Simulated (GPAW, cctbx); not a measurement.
# VRu: deformation density and structure factors from DFT

Aim: compute the bonding part of the density of VRu, find which reflections carry it, and see how it biases an ordinary refinement.

The structure was built from the caesium chloride structure type, with a starting volume within about 10 % of a database entry's, and then relaxed; it need not be the stable form. All numbers below are calculated.

## 1. Relax the structure

The density hangs on the geometry, so cell and atoms are relaxed first, with the symmetry held. The cutoff is set higher than for the density because stress converges slowly with plane waves.

Settings: GPAW 26.7.0, PBE, 570 eV, 7×7×7 k-points, Fermi–Dirac width 0.1 eV, spin-polarised, BFGS to 0.03 eV/Å.

```text
cell
1.0
     2.879796565    0.000000000    0.000000000
     0.000000000    2.879796565    0.000000000
     0.000000000    0.000000000    2.879796565
V Ru
1 1
Direct
0.000000000 0.000000000 0.000000000
0.500000000 0.500000000 0.500000000
```

```console
$ OMP_NUM_THREADS=1 mpirun -n 4 gpaw python run.py > gpaw.log
```

```text
BFGS:    0      -18.061974        3.224271
BFGS:    1      -18.381381        1.404623
BFGS:    2      -18.466831        0.184532
BFGS:    3      -18.468673        0.013817
cell  3.0078 3.0078 3.0078  90.00 90.00 90.00
volume 27.212 A^3, largest force 0.000 eV/A, largest stress 0.16 GPa
```

The cell moved far, while the k-mesh and basis were chosen for the start, so the final shape may be somewhat biased.

After 3 steps the volume has changed by +13.9 % and the energy by -0.407 eV; the largest stress left is 0.16 GPa. It took 25 s on 4 cores of Arm Neoverse V1 (shared host), peak memory 0.75 GiB.

Relaxed structure: Pm-3m (no. 221), a = 3.0078 Å, b = 3.0078 Å, c = 3.0078 Å, α = 90.00°, β = 90.00°, γ = 90.00°.

| atom | mult. | x | y | z |
| --- | --- | --- | --- | --- |
| Ru1 | 1 | 1/2 | 1/2 | 1/2 |
| V1 | 1 | 0 | 0 | 0 |

## 2. The all-electron density

X-rays see the whole electron density, so the PAW density is rebuilt with its core regions. Subtracting spherical free atoms from the same code cancels the cores and leaves the deformation density Δρ, the part due to bonding.

Settings: PBE, 450 eV, 8×8×8 k-points, Fermi–Dirac width 0.1 eV, spin-polarised; primitive cell of 2 atoms.

```console
$ OMP_NUM_THREADS=1 mpirun -n 4 gpaw python run.py > gpaw.log
```

```text
|iter:   1|       0s |  -20.226321 | +0.31 |       |  +2.0044|
|iter:   2|       0s |  -19.373871 | -1.45 | -0.85 |  +1.9478|
|iter:   3|       1s |  -18.491399 | -1.64 | -0.95 |  +1.6988|
...
|iter:  16|       7s |  -18.356137c| -5.90 | -4.25c|  +0.2939|
|iter:  17|       7s |  -18.356041c| -6.33 | -4.40c|  +0.2821|
|iter:  18|       8s |  -18.356022c| -7.79c| -4.83c|  +0.2798|
```

```text
grid (30, 30, 30)  electrons 67.000  moved by bonding 0.580 e
deformation density beyond 0.5 A of the nuclei: max 0.072, min -0.503 e/A^3
atom        x       y       z   Voronoi charge  moment
Ru1    0.5000  0.5000  0.5000      0.108      -0.01
V 2    0.0000  0.0000  0.0000     -0.108       0.26
mean inner potential of superposed free atoms 30.450 V
total magnetic moment 0.280 muB
```

Deformation density in a plane through the shortest contact of the Ru atom at the origin, in 0.01 e/Å³ (clipped at ±99); x from -1.6 to 4.2 Å, y from 2.4 down to -2.4 Å:

```text
  .   4   2   5   2   5   .   .   5   2   5   2   .   .   .   2
-30 -28  -3   4   1   0   6 -20  -5   2   4  -2  -6   2 -46 -10
 -8  -8   2   5   4   2   1  -4  -3   2   4   3   2  -2 -11  -3
  3   4   4   2   3   5   4   3   2   2   2   3   5   4   3   4
  4   4  -1 -14  -7   2   1   4   3  -2  -6   0   1   3   5   3
  2   4  -5 -38   .  -3  -4   3   3  -3 -20   .   1   0   4   0
  2   5   2   .   .   .   2   4   4   3   .   .   .   2   5   3
  1   4  -2  -7   . -46 -10   3   3  -1   1   . -13  -2   4   1
  2   4   2   1  -2 -15  -5   4   4   2   2  -2  -6   0   3   4
  2   2   4   5   3   2   4   4   3   4   5   3   2   2   2   3
 -1  -5   0   2   3   5   3  -6 -11   1   2   3   4   1  -4  -3
 -4 -17   2   1   0   4   1 -18 -44   7  -6   0   4   0  -9 -18
  3   .   .   .   2   5   3   2   .   .   4   2   5   2   5   .
```

Atoms in or within 0.15 Å of the plane: Ru (0.0, 0.0), V (2.6, 0.0) Å. Dots mark points within about 0.45 Å of a nucleus; large values next to them are atomic features.

V gains most (-0.11 e) and Ru loses most (+0.11 e), which isn't the order of electronegativity: valence and coordination count too, and Voronoi cells cut space at the midplane whatever the atoms' sizes. Along the shortest contact from the Ru atom at the map's origin, Ru–V at 2.60 Å, Δρ is +0.05 e/Å³ at the midpoint; the highest value on the line, +0.07, lies at the edge of the range, 0.5 Å from Ru, and is an atomic rather than a bond feature: little piles up between the atoms, as is usual in a metallic crystal, which this run finds. At the midpoints of other shortest contacts it is +0.04 (Ru–Ru, 3.01 Å) and +0.02 (V–V, 3.01 Å) e/Å³. Point values carry grid noise of about 0.01 e/Å³. The cell's moment is 0.28 μB; the largest inside an atomic sphere is 0.26 μB. The run needed 18 iterations, 14 s.

## 3. From the density to structure factors

The Fourier components of Δρ, added to those of the free atoms, give the static X-ray structure factors; the Mott–Bethe relation turns them into the Fourier components V of the potential that fast electrons feel.

```text
static structure factors of the conventional cell: F in electrons, V (Mott-Bethe) in volts
   h  k  l      d  |F| table  |F| free   |F| DFT   change   |V| free  |V| DFT  change %
   0  1  0  3.0078    18.914    18.906    18.768   -0.138     3.191    3.401      6.6
   0  1  1  2.1268    49.060    48.956    48.618   -0.338    13.748   14.006      1.9
   1  1  1  1.7366    16.084    16.119    16.090   -0.029     2.480    2.494      0.6
   0  2  0  1.5039    41.559    41.559    41.366   -0.193     9.692    9.766      0.8
   0  2  1  1.3451    14.620    14.655    14.688    0.033     1.934    1.924     -0.5
   1  2  1  1.2279    36.873    36.927    36.992    0.064     7.638    7.622     -0.2
   0  2  2  1.0634    33.654    33.725    33.797    0.071     6.338    6.325     -0.2
   1  2  2  1.0026    13.048    13.056    13.140    0.083     1.345    1.331     -1.0
   0  3  0  1.0026    13.048    13.056    13.039   -0.018     1.345    1.348      0.2
   0  3  1  0.9511    31.319    31.379    31.300   -0.079     5.428    5.440      0.2
   1  3  1  0.9069    12.521    12.506    12.533    0.027     1.177    1.173     -0.3
```

The largest X-ray change is -0.34 e on 011, 0.7 % of |F|. For electrons V goes as (Z − F)/g², so a change of F counts against Z − F, which is small at low angle and wherever the atoms' terms cancel: |V| of 010 moves by +6.6 % (3.19 to 3.40 V) against -0.7 % in |F|. The last three rows change by 0.08 e or less, against 0.34 e at the top: the effect is concentrated at low angle. The tabulated Hartree–Fock atoms differ from the free DFT atoms by up to 0.10 e, so the choice of reference atom matters too.

## 4. Which functional?

The same geometry is run with other functionals, to see whether the bonding signal is larger than the spread between approximations. Free atoms are LDA for LDA and PBE otherwise; meta-GGAs and hybrids keep PBE cores. Any other changed setting is in the row's label.

```csv
run,ΔF 011 (e),ΔF 020 (e),ΔF 010 (e),q(V) (e),moved (e),time
PBE,-0.338,-0.193,-0.138,-0.108,0.580,14 s
LDA,-0.330,-0.203,-0.137,-0.104,0.558,12 s
revPBE,-0.333,-0.189,-0.134,-0.102,0.578,13 s
r2SCAN,-0.344,-0.222,-0.113,-0.079,0.638,24 s
PBE 300 eV,-0.347,-0.193,-0.142,-0.109,0.609,16 s
PBE 650 eV,-0.338,-0.193,-0.138,-0.108,0.576,22 s
PBE 3×3×3,-0.356,-0.186,-0.118,-0.089,0.589,6.8 s
PBE 150 eV (unsound),-0.386,-0.253,-0.133,-0.089,0.676,8.1 s
```

At the base's settings ΔF(011) spans -0.344 to -0.330 e, a spread of 4 % of the PBE value; over the three listed reflections the spread is at most 18 %, so sign and size hold across the functionals. The magnetic state differs between the runs (cell moments PBE 0.28, LDA 0.00, revPBE 0.46, r2SCAN 0.83, PBE 300 eV 0.00, PBE 650 eV 0.28, PBE 3×3×3 0.48 μB), and that enters the spread. The run marked unsound (cutoff far too low) misses ΔF(011) by 0.048 e. Times are from shared hosts.

## 5. What a spherical-atom refinement makes of it

Routine crystallography fits spherical atoms. To see the bias, intensities are simulated from tabulated atoms plus the DFT change ΔF, so that bonding alone can misfit (924 reflections of the full sphere, merged to the counts below, to 0.5 Å, 1.5 % proportional noise plus counting noise, assumed isotropic U as listed, Δρ smeared by the mean U) and refined with cctbx over different ranges.

| range | data | R1 | GooF | U Ru1 (true 0.0068) | U V1 (true 0.0085) | largest shift (Å) | Δρ max, min (e/Å³) |
| --- | --- | --- | --- | --- | --- | --- | --- |
| all data | 41 | 0.0033 | 1.49 | 0.0068 | 0.0085 | 0.0000 | 0.17, -0.28 |
| low resolution, d > 0.84 | 12 | 0.0035 | 1.89 | 0.0065 | 0.0084 | 0.0000 | 0.12, -0.17 |
| high order, d < 0.75 | 26 | 0.0023 | 1.05 | 0.0068 | 0.0084 | 0.0000 | 0.10, -0.07 |
| occupancies free, d > 0.7 | 19 | 0.0036 | 1.93 | 0.0067 | 0.0086 | 0.0000 | 0.12, -0.30 |

With all data GooF is 1.49, so the misfit of spherical atoms stands above the noise; the top residual peak lies 1.65 Å from V and 1.65 Å from V, between them. No U is off by more than 3 s.u. at low resolution. Symmetry fixes every coordinate, so the shifts are zero by construction. With Ru1 held at 1 and the scale free, the other occupancies refine to V1 1.000(0.004), within three s.u. of full.

## 6. Answer

Bonding moves 0.58 e in the primitive cell of VRu and changes the structure factors of the conventional cell in the table above by at most 0.34 e (011, 0.7 %), and among reflections above 2 % of the strongest by up to 0.7 % (010). The shortest bond, Ru–V, has Δρ = +0.05 e/Å³ at its midpoint, with no localised bond charge. At the base's settings ΔF(011) spans -0.344 to -0.330 e, a spread of 4 % of the PBE value; over the three listed reflections the spread is at most 18 %, so sign and size hold across the functionals. With all data GooF is 1.49, so the misfit of spherical atoms stands above the noise. Limits: static density, frozen cores, no spin–orbit coupling; a ferromagnetic start is the only order tried, and the real ground state may be antiferromagnetic or insulating.

[Outputs are excerpts: Python notices, other lines and further rows are left out; steps that failed or that the build refused (PBEsol, TPSS) are not shown.]

[Logs are printed without paths, hosts, clocks, repeated set-up lines and the standing remarks that a program may print on its own settings, such as how far it seeks lower states.]
